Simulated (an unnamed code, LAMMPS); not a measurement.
# A vacancy of B at several sites of glassy 79B2O3-21CaO (mol %) (83 atoms), part 4 of 6

Aim: make a vacancy of B at several sites of glassy 79B2O3-21CaO (mol %) (83 atoms), relax each, and compare their energies.

unnamed code; Kohn-Sham DFT, PBE, PAW (set soft_2), plane waves.

The cell: 30 B, 4 Ca and 49 O. The quench rate of 100 K/ps is orders of magnitude faster than experiment. The starting topology of bonds comes from the classical model. Only the Γ point is sampled, in a cell whose shortest periodic width is 10 Å.

So far. Step 6 (Vacancy of B, site B11): The relaxation converged after 37 steps, 2.80 eV below its start, with a largest force component of 0.035 eV/Å.

## 7. Vacancy of B, site B4

The site has 3 bonded neighbours (O3) at 1.38 Å on average. 

File input.yaml:

```yaml
crystal:
  lattice:
    - [9.64988, 0.0, 0.0]
    - [0.0, 9.64988, 0.0]
    - [0.0, 0.0, 9.64988]
  atoms:
    - { symbol: B, position: [0.35517, 0.33131, 0.32627] }
    - { symbol: B, position: [0.15947, 0.22632, 0.87301] }
    - { symbol: B, position: [0.51792, 0.47972, 0.67739] }
    - { symbol: B, position: [0.48425, 0.67958, 0.50007] }
    - { symbol: B, position: [0.72978, 0.36299, 0.03445] }
    - { symbol: B, position: [0.79859, 0.11935, 0.10439] }
    - { symbol: B, position: [0.87143, 0.73966, 0.80347] }
    [... atom lines 8 to 82 left out ...]
magnetization:
  spin_polarized: true
kpoints:
  mp_grid: { grid: [1, 1, 1] }
hamiltonian:
  xc: pbe
scf:
  occupations: { method: fermi_dirac, width: 0.025 }
  lower_state_search: "off"
output:
  forces: true
  eigenvalues: true
relax:
  f_tol: 0.05
  max_steps: 90
```

On the command line:

```sh
> dft run input.yaml --threads 4 --pin off --max-ram 8192MiB --backend cpu --events-out ev --progress --plain --runs-dir out
```

Numbers of over 12 decimals in the logs are rounded to 6 here.

Output:

```text
[...]
Crystal: 82 atoms, lattice volume = 898.599 Å³
Basis set: ecut = 420 eV, 17557 PW (Γ), exchange–correlation on 144×144×144 points (8 copies of the dense FFT grid, shifted against one another)
Bands: 294, of which v1, the nominal top of the filled ones, is band 211 counted from 1 (210 counted from 0)
Symmetry: 1 space group operations
[...]
k-points: 1
[...]
Starting moments: Σ|m| = 1.8 μB on 3 of 82 sites
[...]
SCF iter   1: F=—  HF=-39703.041279 eV  |F-HF|=—  |Δ(HF+E_count)|=         —  Δρ=6.05e-2 (↑5.70e-2 ↓6.05e-2)  dr2=1.44e2  dr2_m=8.40e-1  M=1.000 μB ∫|m|=1.331 μB  β_m=0.30  ethr=3.10e-3  ⟨swp⟩=11.0  Hψ=2974  notcnv=0  defer=104
[...]
SCF iter   3: F=—  HF=-39669.682554 eV  |F-HF|=—  |Δ(HF+E_count)|=    9.25e0  Δρ=3.52e-2 (↑2.72e-2 ↓3.52e-2)  dr2=4.66e1  dr2_m=5.30e-1  M=1.000 μB ∫|m|=1.212 μB  β_m=0.30  ethr=3.10e-3  ⟨swp⟩=3.5  Hψ=900  notcnv=0  defer=150
[...]
SCF iter   9: F=—  HF=-39661.257483 eV  |F-HF|=—  |Δ(HF+E_count)|=   6.07e-2  Δρ=2.80e-3 (↑2.25e-3 ↓2.80e-3)  dr2=1.66e-1  dr2_m=2.34e-2  M=3.000 μB ∫|m|=3.129 μB  β_m=0.30  ethr=2.55e-4  ⟨swp⟩=2.5  Hψ=744  notcnv=0  defer=154
[...]
SCF iter  11: F=—  HF=-39661.292240 eV  |F-HF|=—  |Δ(HF+E_count)|=   2.57e-2  Δρ=2.67e-3 (↑1.49e-3 ↓2.67e-3)  dr2=1.94e-1  dr2_m=5.45e-3  M=3.000 μB ∫|m|=3.145 μB  β_m=0.48  ethr=2.99e-5  ⟨swp⟩=3.5  Hψ=764  notcnv=0  defer=154
[...]
SCF iter  16: F=—  HF=-39661.288471 eV  |F-HF|=—  |Δ(HF+E_count)|=   2.90e-5  Δρ=7.27e-5 (↑1.77e-5 ↓7.27e-5)  dr2=6.81e-5  dr2_m=1.18e-5  M=3.000 μB ∫|m|=3.160 μB  β_m=0.66  ethr=3.86e-8  ⟨swp⟩=2.0  Hψ=662  notcnv=0  defer=150
SCF iter  17: F=-39661.288475 eV  HF=-39661.288475 eV  |F-HF|=2.36e-7  |Δ(HF+E_count)|=   3.65e-6  Δρ=8.78e-6 (↑5.66e-6 ↓8.78e-6)  dr2=1.33e-6  dr2_m=1.79e-7  M=3.000 μB ∫|m|=3.160 μB  ethr=1.48e-8  ⟨swp⟩=17.0  Hψ=3985  notcnv=0
SCF 1 converged in 17 iterations: F = -39661.288475 eV  dr2 = 1.33e-6
[...]
relax step   1: F+E_penalty+E_count = -39661.28847523 eV  Δ(F+E_penalty+E_count) = +0.000e0 eV  max|allowed force component| = 1.292e0 eV/Å  Δτ_max = 0.0000 Å  (17 SCF iters, dr2 threshold 6.25e-5 eV, accepted)
[... from here on, the SCF cycles and remarks between the steps are left out ...]
relax step   2: F+E_penalty+E_count = -39661.68453380 eV  Δ(F+E_penalty+E_count) = -3.961e-1 eV  max|allowed force component| = 1.170e0 eV/Å  Δτ_max = 0.1917 Å  (8 SCF iters, dr2 threshold 1.00e-4 eV, accepted)
relax step   3: F+E_penalty+E_count = -39661.94232498 eV  Δ(F+E_penalty+E_count) = -2.578e-1 eV  max|allowed force component| = 9.237e-1 eV/Å  Δτ_max = 0.1965 Å  (10 SCF iters, dr2 threshold 8.56e-5 eV, accepted)
relax step   4: F+E_penalty+E_count = -39662.06263273 eV  Δ(F+E_penalty+E_count) = -1.203e-1 eV  max|allowed force component| = 7.153e-1 eV/Å  Δτ_max = 0.1586 Å  (10 SCF iters, dr2 threshold 1.00e-4 eV, accepted)
relax step   5: F+E_penalty+E_count = -39662.19624031 eV  Δ(F+E_penalty+E_count) = -1.336e-1 eV  max|allowed force component| = 5.453e-1 eV/Å  Δτ_max = 0.1477 Å  (10 SCF iters, dr2 threshold 1.00e-4 eV, accepted)
relax step   6: F+E_penalty+E_count = -39662.37806521 eV  Δ(F+E_penalty+E_count) = -1.818e-1 eV  max|allowed force component| = 3.561e-1 eV/Å  Δτ_max = 0.1950 Å  (10 SCF iters, dr2 threshold 1.00e-4 eV, accepted)
relax step   7: F+E_penalty+E_count = -39662.33739495 eV  Δ(F+E_penalty+E_count) = +4.067e-2 eV  max|allowed force component| = 1.231e0 eV/Å  Δτ_max = 0.1958 Å  (14 SCF iters, dr2 threshold 5.40e-5 eV, rejected (line search))
relax step   8: F+E_penalty+E_count = -39662.46983375 eV  Δ(F+E_penalty+E_count) = -9.177e-2 eV  max|allowed force component| = 2.442e-1 eV/Å  Δτ_max = 0.0954 Å  (16 SCF iters, accepted)
relax step   9: F+E_penalty+E_count = -39662.51440568 eV  Δ(F+E_penalty+E_count) = -4.457e-2 eV  max|allowed force component| = 4.412e-1 eV/Å  Δτ_max = 0.0960 Å  (13 SCF iters, dr2 threshold 2.54e-5 eV, accepted)
relax step  10: F+E_penalty+E_count = -39662.58274475 eV  Δ(F+E_penalty+E_count) = -6.834e-2 eV  max|allowed force component| = 4.004e-1 eV/Å  Δτ_max = 0.0932 Å  (15 SCF iters, dr2 threshold 9.15e-5 eV, accepted)
relax step  11: F+E_penalty+E_count = -39662.76835096 eV  Δ(F+E_penalty+E_count) = -1.856e-1 eV  max|allowed force component| = 5.692e-1 eV/Å  Δτ_max = 0.1949 Å  (17 SCF iters, dr2 threshold 1.00e-4 eV, accepted)
relax step  12: F+E_penalty+E_count = -39662.86270828 eV  Δ(F+E_penalty+E_count) = -9.436e-2 eV  max|allowed force component| = 1.075e0 eV/Å  Δτ_max = 0.1950 Å  (14 SCF iters, dr2 threshold 1.00e-4 eV, accepted)
relax step  13: F+E_penalty+E_count = -39662.96888572 eV  Δ(F+E_penalty+E_count) = -1.062e-1 eV  max|allowed force component| = 6.318e-1 eV/Å  Δτ_max = 0.0667 Å  (12 SCF iters, dr2 threshold 1.00e-4 eV, accepted)
relax step  14: F+E_penalty+E_count = -39663.14622659 eV  Δ(F+E_penalty+E_count) = -1.773e-1 eV  max|allowed force component| = 3.666e-1 eV/Å  Δτ_max = 0.2000 Å  (13 SCF iters, dr2 threshold 1.00e-4 eV, accepted)
relax step  15: F+E_penalty+E_count = -39663.25338288 eV  Δ(F+E_penalty+E_count) = -1.072e-1 eV  max|allowed force component| = 4.454e-1 eV/Å  Δτ_max = 0.1939 Å  (15 SCF iters, dr2 threshold 4.53e-5 eV, accepted)
relax step  16: F+E_penalty+E_count = -39663.17249688 eV  Δ(F+E_penalty+E_count) = +8.089e-2 eV  max|allowed force component| = 1.046e0 eV/Å  Δτ_max = 0.2000 Å  (15 SCF iters, dr2 threshold 6.68e-5 eV, rejected (line search))
relax step  17: F+E_penalty+E_count = -39663.34205623 eV  Δ(F+E_penalty+E_count) = -8.867e-2 eV  max|allowed force component| = 2.606e-1 eV/Å  Δτ_max = 0.0974 Å  (20 SCF iters, accepted)
relax step  18: F+E_penalty+E_count = -39663.37233388 eV  Δ(F+E_penalty+E_count) = -3.028e-2 eV  max|allowed force component| = 1.798e-1 eV/Å  Δτ_max = 0.1000 Å  (14 SCF iters, dr2 threshold 2.32e-5 eV, accepted)
relax step  19: F+E_penalty+E_count = -39663.39780617 eV  Δ(F+E_penalty+E_count) = -2.547e-2 eV  max|allowed force component| = 1.863e-1 eV/Å  Δτ_max = 0.0645 Å  (13 SCF iters, dr2 threshold 1.11e-5 eV, accepted)
relax step  20: F+E_penalty+E_count = -39663.43407915 eV  Δ(F+E_penalty+E_count) = -3.627e-2 eV  max|allowed force component| = 2.665e-1 eV/Å  Δτ_max = 0.1179 Å  (15 SCF iters, dr2 threshold 1.65e-5 eV, accepted)
relax step  21: F+E_penalty+E_count = -39663.45264324 eV  Δ(F+E_penalty+E_count) = -1.856e-2 eV  max|allowed force component| = 4.947e-1 eV/Å  Δτ_max = 0.1710 Å  (13 SCF iters, dr2 threshold 7.10e-5 eV, accepted)
relax step  22: F+E_penalty+E_count = -39663.57848359 eV  Δ(F+E_penalty+E_count) = -1.258e-1 eV  max|allowed force component| = 5.850e-1 eV/Å  Δτ_max = 0.2000 Å  (13 SCF iters, dr2 threshold 1.00e-4 eV, accepted)
relax step  23: F+E_penalty+E_count = -39663.68471959 eV  Δ(F+E_penalty+E_count) = -1.062e-1 eV  max|allowed force component| = 3.613e-1 eV/Å  Δτ_max = 0.1336 Å  (11 SCF iters, dr2 threshold 1.00e-4 eV, accepted)
relax step  24: F+E_penalty+E_count = -39663.72678764 eV  Δ(F+E_penalty+E_count) = -4.207e-2 eV  max|allowed force component| = 4.466e-1 eV/Å  Δτ_max = 0.1934 Å  (11 SCF iters, dr2 threshold 4.98e-5 eV, accepted)
relax step  25: F+E_penalty+E_count = -39663.77194458 eV  Δ(F+E_penalty+E_count) = -4.516e-2 eV  max|allowed force component| = 3.437e-1 eV/Å  Δτ_max = 0.0801 Å  (9 SCF iters, dr2 threshold 7.61e-5 eV, accepted)
relax step  26: F+E_penalty+E_count = -39663.76087463 eV  Δ(F+E_penalty+E_count) = +1.107e-2 eV  max|allowed force component| = 5.552e-1 eV/Å  Δτ_max = 0.2000 Å  (11 SCF iters, dr2 threshold 7.00e-5 eV, rejected (line search))
relax step  27: F+E_penalty+E_count = -39663.83036671 eV  Δ(F+E_penalty+E_count) = -5.842e-2 eV  max|allowed force component| = 9.053e-2 eV/Å  Δτ_max = 0.0979 Å  (13 SCF iters, accepted)
relax step  28: F+E_penalty+E_count = -39663.84433035 eV  Δ(F+E_penalty+E_count) = -1.396e-2 eV  max|allowed force component| = 1.468e-1 eV/Å  Δτ_max = 0.0766 Å  (16 SCF iters, accepted)
relax step  29: F+E_penalty+E_count = -39663.85424596 eV  Δ(F+E_penalty+E_count) = -9.916e-3 eV  max|allowed force component| = 9.733e-2 eV/Å  Δτ_max = 0.0604 Å  (15 SCF iters, accepted)
relax step  30: F+E_penalty+E_count = -39663.86573772 eV  Δ(F+E_penalty+E_count) = -1.149e-2 eV  max|allowed force component| = 8.070e-2 eV/Å  Δτ_max = 0.0673 Å  (10 SCF iters, dr2 threshold 4.16e-6 eV, accepted)
relax step  31: F+E_penalty+E_count = -39663.87296321 eV  Δ(F+E_penalty+E_count) = -7.225e-3 eV  max|allowed force component| = 1.173e-1 eV/Å  Δτ_max = 0.0559 Å  (11 SCF iters, dr2 threshold 2.86e-6 eV, accepted)
relax step  32: F+E_penalty+E_count = -39663.87818462 eV  Δ(F+E_penalty+E_count) = -5.221e-3 eV  max|allowed force component| = 8.609e-2 eV/Å  Δτ_max = 0.0443 Å  (9 SCF iters, dr2 threshold 9.46e-6 eV, accepted)
relax step  33: F+E_penalty+E_count = -39663.88216413 eV  Δ(F+E_penalty+E_count) = -3.980e-3 eV  max|allowed force component| = 5.698e-2 eV/Å  Δτ_max = 0.0186 Å  (8 SCF iters, dr2 threshold 3.99e-6 eV, accepted)
relax step  34: F+E_penalty+E_count = -39663.86086413 eV  Δ(F+E_penalty+E_count) = +2.130e-2 eV  max|allowed force component| = 2.154e-1 eV/Å  Δτ_max = 0.1493 Å  (14 SCF iters, rejected (line search))
relax step  35: F+E_penalty+E_count = -39663.88780084 eV  Δ(F+E_penalty+E_count) = -5.637e-3 eV  max|allowed force component| = 3.756e-2 eV/Å  Δτ_max = 0.0728 Å  (14 SCF iters, accepted)
SCF converged after 14 iterations
Magnetization: 2.9997 μB (211.9998 up, 209.0002 down)
Absolute magnetization: 3.2382 μB (∫|ρ↑−ρ↓|, with the PAW one-centre terms)
[...]
Per-site moments (μB) at R_I (Å): [(-9.386991134192917e-5, 0.560991), (-0.00268683, 0.563093), (1.5595940419434815e-5, 0.554772), (-2.8409476457286817e-5, 0.561969), (-6.51483906721562e-5, 0.557292), [...]
Free energy (F): -39663.887801 eV
[...]
Internal energy: -39663.883435 eV  (E = F + TS)
E sigma→0 (E₀):  -39663.885618 eV
Entropy (-TS):   -0.004366 eV (-0.053 meV/atom)
Fermi energy:    3.032141 eV
[...]
Σ components = -39663.887801   (vs F -39663.887801, Δ=0.00e0)
--- Forces (eV/Å), atoms counted from 1 ---
  atom   1  B     -0.02636334     0.00712307     0.00762319
  atom   2  B     -0.02767901     0.01005472    -0.00265131
  atom   3  B      0.01384584    -0.00967254    -0.00024303
  atom   4  B      0.00757753     0.00453900     0.00309725
[...]
atom  82  O      0.00408406    -0.00408089     0.00790837
  max |Σ_I F_I| component: 5.00e-5 eV/Å
--- Band table (eV) ---
[...]
--- Relaxed structure (35 steps of the walk, 31 accepted, 0 SCFs on fresh bases) ---
  F+E_penalty+E_count = -39663.88780084 eV   max|allowed force component| = 3.756e-2 eV/Å
  atoms:
    - { symbol: B, position: [0.347471, 0.325202, 0.313058] }
    - { symbol: B, position: [0.172647, 0.207250, 0.808796] }
    - { symbol: B, position: [0.512563, 0.484712, 0.689533] }
    - { symbol: B, position: [0.490266, 0.690679, 0.516810] }
[...]
- { symbol: O, position: [0.663147, 0.960083, 0.667099] }
```

Run time: 6.7 min. Hardware: 4 threads of Intel Xeon Platinum 8488C (Sapphire Rapids), shared host; peak memory 1.8 GiB; 26 min of CPU time.

The relaxation converged after 35 steps, 2.60 eV below its start, with a largest force component of 0.038 eV/Å.

The surroundings of the place of the removed atom, after relaxation: 10 atoms, nearest first, with positions taken from that point. Atoms keep their numbers of the cell before the removal, where the removed atom was number 4.

```csv
atom,x,y,z,distance (Å),bonds,moment (μB)
O65,-0.92,1.10,0.51,1.52,2,0.61
Ca34,-0.05,0.45,-1.57,1.63,7,0.00
O81,1.89,-0.40,-0.63,2.03,2,0.45
O42,-1.38,-1.35,-1.01,2.18,3,0.00
B14,-0.70,2.25,1.37,2.72,4,-0.01
O44,1.97,1.02,2.04,3.02,2,0.02
O73,1.47,2.42,-1.22,3.08,3,0.00
B28,-1.10,-2.59,-1.31,3.10,3,0.00
O46,-0.21,1.70,2.63,3.14,2,0.13
O72,-0.83,2.85,-1.40,3.28,3,0.08
```

The column of bonds counts only the pairs O-B within 1.83 Å, O-Ca within 2.83 Å; other neighbours, such as metal atoms beside each other in a compound, aren't counted, and periodic images can show an atom twice.

The largest move is 1.41 Å, by O44.

## 8. Vacancy of B, site B26

The site has 3 bonded neighbours (O3) at 1.37 Å on average. 

input.yaml, the sections that differ from step 7:

```yaml
crystal:
  lattice:
    - [9.64988, 0.0, 0.0]
    - [0.0, 9.64988, 0.0]
    - [0.0, 0.0, 9.64988]
  atoms:
    [... atom lines 1 to 22 left out ...]
    - { symbol: B, position: [0.52782, 0.46236, 0.16061] }
    - { symbol: B, position: [0.37965, 0.14777, 0.73734] }
    - { symbol: B, position: [0.13389, 0.66479, 0.2957] }
    - { symbol: B, position: [0.27368, 0.91604, 0.11265] }
    - { symbol: B, position: [0.98497, 0.85173, 0.38881] }
    - { symbol: B, position: [0.67761, 0.80598, 0.62633] }
    - { symbol: B, position: [0.3101, 0.8226, 0.86367] }
    [... atom lines 30 to 82 left out ...]
# magnetization, kpoints, hamiltonian, scf, output, relax: as in step 7
```

Output:

```text
[...]
Crystal: 82 atoms, lattice volume = 898.599 Å³
Basis set: ecut = 420 eV, 17557 PW (Γ), exchange–correlation on 144×144×144 points (8 copies of the dense FFT grid, shifted against one another)
Bands: 294, of which v1, the nominal top of the filled ones, is band 211 counted from 1 (210 counted from 0)
Symmetry: 1 space group operations
[...]
k-points: 1
[...]
Starting moments: Σ|m| = 1.8 μB on 3 of 82 sites
[...]
SCF iter   1: F=—  HF=-39703.034624 eV  |F-HF|=—  |Δ(HF+E_count)|=         —  Δρ=6.40e-2 (↑6.40e-2 ↓6.03e-2)  dr2=2.04e2  dr2_m=4.21e-1  M=0.567 μB ∫|m|=0.980 μB  β_m=0.30  ethr=3.10e-3  ⟨swp⟩=11.5  Hψ=3031  notcnv=0  defer=106
[...]
SCF iter   4: F=—  HF=-39664.186883 eV  |F-HF|=—  |Δ(HF+E_count)|=    7.01e0  Δρ=2.97e-2 (↑1.63e-2 ↓2.97e-2)  dr2=2.32e1  dr2_m=1.09e0  M=2.761 μB ∫|m|=2.828 μB  β_m=0.30  ethr=3.10e-3  ⟨swp⟩=4.0  Hψ=1574  notcnv=0  defer=150
[...]
SCF iter  11: F=—  HF=-39660.618489 eV  |F-HF|=—  |Δ(HF+E_count)|=   1.97e-2  Δρ=3.88e-3 (↑1.68e-3 ↓3.88e-3)  dr2=3.54e-1  dr2_m=2.15e-2  M=3.000 μB ∫|m|=3.176 μB  β_m=0.30  ethr=1.40e-4  ⟨swp⟩=3.0  Hψ=580  notcnv=0  defer=149
[...]
SCF iter  13: F=—  HF=-39660.602221 eV  |F-HF|=—  |Δ(HF+E_count)|=   8.33e-3  Δρ=3.21e-3 (↑1.19e-3 ↓3.21e-3)  dr2=2.02e-1  dr2_m=1.73e-2  M=2.999 μB ∫|m|=3.178 μB  β_m=0.11  ethr=8.41e-5  ⟨swp⟩=3.0  Hψ=779  notcnv=0  defer=149
[...]
SCF iter  21: F=-39660.600298 eV  HF=-39660.600323 eV  |F-HF|=2.49e-5  |Δ(HF+E_count)|=   5.70e-5  Δρ=5.02e-5 (↑1.17e-5 ↓5.02e-5)  dr2=3.30e-5  dr2_m=5.53e-6  M=2.980 μB ∫|m|=3.167 μB  β_m=0.56  ethr=1.48e-8  ⟨swp⟩=17.0  Hψ=4367  notcnv=0
SCF iter  22: F=-39660.600316 eV  HF=-39660.600322 eV  |F-HF|=6.04e-6  |Δ(HF+E_count)|=   3.06e-7  Δρ=2.60e-5 (↑7.06e-6 ↓2.60e-5)  dr2=8.32e-6  dr2_m=1.33e-6  M=2.980 μB ∫|m|=3.167 μB  ethr=7.84e-9  ⟨swp⟩=2.0  Hψ=1595  notcnv=0
SCF 1 converged in 22 iterations: F = -39660.600316 eV  dr2 = 8.32e-6
[...]
relax step   1: F+E_penalty+E_count = -39660.60031633 eV  Δ(F+E_penalty+E_count) = +0.000e0 eV  max|allowed force component| = 1.558e0 eV/Å  Δτ_max = 0.0000 Å  (22 SCF iters, dr2 threshold 6.25e-5 eV, accepted)
[... from here on, the SCF cycles and remarks between the steps are left out ...]
relax step   2: F+E_penalty+E_count = -39660.88717590 eV  Δ(F+E_penalty+E_count) = -2.869e-1 eV  max|allowed force component| = 8.674e-1 eV/Å  Δτ_max = 0.1943 Å  (15 SCF iters, dr2 threshold 1.00e-4 eV, accepted)
relax step   3: F+E_penalty+E_count = -39661.03083752 eV  Δ(F+E_penalty+E_count) = -1.437e-1 eV  max|allowed force component| = 6.504e-1 eV/Å  Δτ_max = 0.1811 Å  (16 SCF iters, dr2 threshold 4.70e-5 eV, accepted)
relax step   4: F+E_penalty+E_count = -39661.07348617 eV  Δ(F+E_penalty+E_count) = -4.265e-2 eV  max|allowed force component| = 3.901e-1 eV/Å  Δτ_max = 0.2000 Å  (12 SCF iters, dr2 threshold 1.00e-4 eV, accepted)
relax step   5: F+E_penalty+E_count = -39661.13072205 eV  Δ(F+E_penalty+E_count) = -5.724e-2 eV  max|allowed force component| = 2.953e-1 eV/Å  Δτ_max = 0.0557 Å  (10 SCF iters, dr2 threshold 5.47e-5 eV, accepted)
relax step   6: F+E_penalty+E_count = -39661.17693866 eV  Δ(F+E_penalty+E_count) = -4.622e-2 eV  max|allowed force component| = 4.572e-1 eV/Å  Δτ_max = 0.2000 Å  (12 SCF iters, dr2 threshold 3.14e-5 eV, accepted)
relax step   7: F+E_penalty+E_count = -39661.21687404 eV  Δ(F+E_penalty+E_count) = -3.994e-2 eV  max|allowed force component| = 1.564e-1 eV/Å  Δτ_max = 0.0466 Å  (11 SCF iters, dr2 threshold 1.00e-4 eV, accepted)
relax step   8: F+E_penalty+E_count = -39661.21742509 eV  Δ(F+E_penalty+E_count) = -5.511e-4 eV  max|allowed force component| = 2.486e-1 eV/Å  Δτ_max = 0.2000 Å  (14 SCF iters, dr2 threshold 2.86e-6 eV, accepted)
relax step   9: F+E_penalty+E_count = -39661.24434076 eV  Δ(F+E_penalty+E_count) = -2.692e-2 eV  max|allowed force component| = 8.188e-2 eV/Å  Δτ_max = 0.0870 Å  (10 SCF iters, dr2 threshold 7.23e-6 eV, accepted)
relax step  10: F+E_penalty+E_count = -39661.24724436 eV  Δ(F+E_penalty+E_count) = -2.904e-3 eV  max|allowed force component| = 4.728e-2 eV/Å  Δτ_max = 0.0262 Å  (13 SCF iters, accepted)
SCF converged after 13 iterations
Magnetization: 2.9934 μB (211.9967 up, 209.0033 down)
Absolute magnetization: 3.2103 μB (∫|ρ↑−ρ↓|, with the PAW one-centre terms)
[...]
Per-site moments (μB) at R_I (Å): [(0.00136978, 0.565191), (-8.436114325710303e-5, 0.550705), (-2.027596250883484e-5, 0.560166), (-2.7668338091057056e-5, 0.546794), (-3.271316465282713e-5, 0.563268), [...]
Free energy (F): -39661.247244 eV
[...]
Internal energy: -39661.233128 eV  (E = F + TS)
E sigma→0 (E₀):  -39661.240186 eV
Entropy (-TS):   -0.014116 eV (-0.172 meV/atom)
Fermi energy:    3.085976 eV
[...]
Σ components = -39661.247244   (vs F -39661.247244, Δ=0.00e0)
--- Forces (eV/Å), atoms counted from 1 ---
  atom   1  B     -0.01390790     0.03303160     0.00931142
  atom   2  B      0.00065216    -0.01080051    -0.01104633
  atom   3  B     -0.02019071    -0.02523084    -0.01565986
  atom   4  B     -0.00807981     0.01988041    -0.03904254
[...]
atom  82  O      0.00939475    -0.00252258     0.02961791
  max |Σ_I F_I| component: 8.31e-5 eV/Å
--- Band table (eV) ---
[...]
--- Relaxed structure (10 steps of the walk, 10 accepted, 0 SCFs on fresh bases) ---
  F+E_penalty+E_count = -39661.24724436 eV   max|allowed force component| = 4.728e-2 eV/Å
  atoms:
    - { symbol: B, position: [0.352829, 0.324923, 0.328223] }
    - { symbol: B, position: [0.163316, 0.222512, 0.875968] }
    - { symbol: B, position: [0.513024, 0.479512, 0.680704] }
    - { symbol: B, position: [0.065047, 0.074906, 0.497165] }
[...]
- { symbol: O, position: [0.655685, 0.944564, 0.636516] }
```

Wall time 2 min (4 threads); peak memory 1.8 GiB; 7.6 min of CPU time.

The relaxation converged after 10 steps, 0.647 eV below its start, with a largest force component of 0.047 eV/Å.

The surroundings of the place of the removed atom, after relaxation: 10 atoms, nearest first, with positions taken from that point. Atoms keep their numbers of the cell before the removal, where the removed atom was number 26.

```csv
atom,x,y,z,distance (Å),bonds,moment (μB)
O45,0.98,-0.04,0.90,1.33,1,0.45
O47,-0.74,-1.19,0.09,1.40,1,0.53
O48,-0.38,1.72,-1.38,2.24,2,0.36
B12,1.54,-0.43,2.05,2.60,3,-0.01
B23,-1.06,-2.49,0.31,2.73,3,0.00
O61,1.82,0.98,-1.91,2.81,2,0.04
B13,0.82,1.88,-1.93,2.82,3,-0.01
O82,1.37,-2.12,-1.40,2.89,2,0.01
O51,-2.69,1.88,0.94,3.41,3,0.00
O59,1.60,-1.65,2.66,3.52,3,0.01
```

The column of bonds counts only the pairs O-B within 1.83 Å, O-Ca within 3.02 Å; other neighbours, such as metal atoms beside each other in a compound, aren't counted, and periodic images can show an atom twice.

The largest move is 0.85 Å, by O48.

(Continued in part 5 of 6.)

[Logs are printed without paths, hosts, clocks, repeated set-up lines and the standing remarks that a program may print on its own settings, such as how far it seeks lower states.]

[Hosts, paths, dates, database ids (printed as entryN), source tags and the programs' standing remarks are cut or masked in the printed files.]
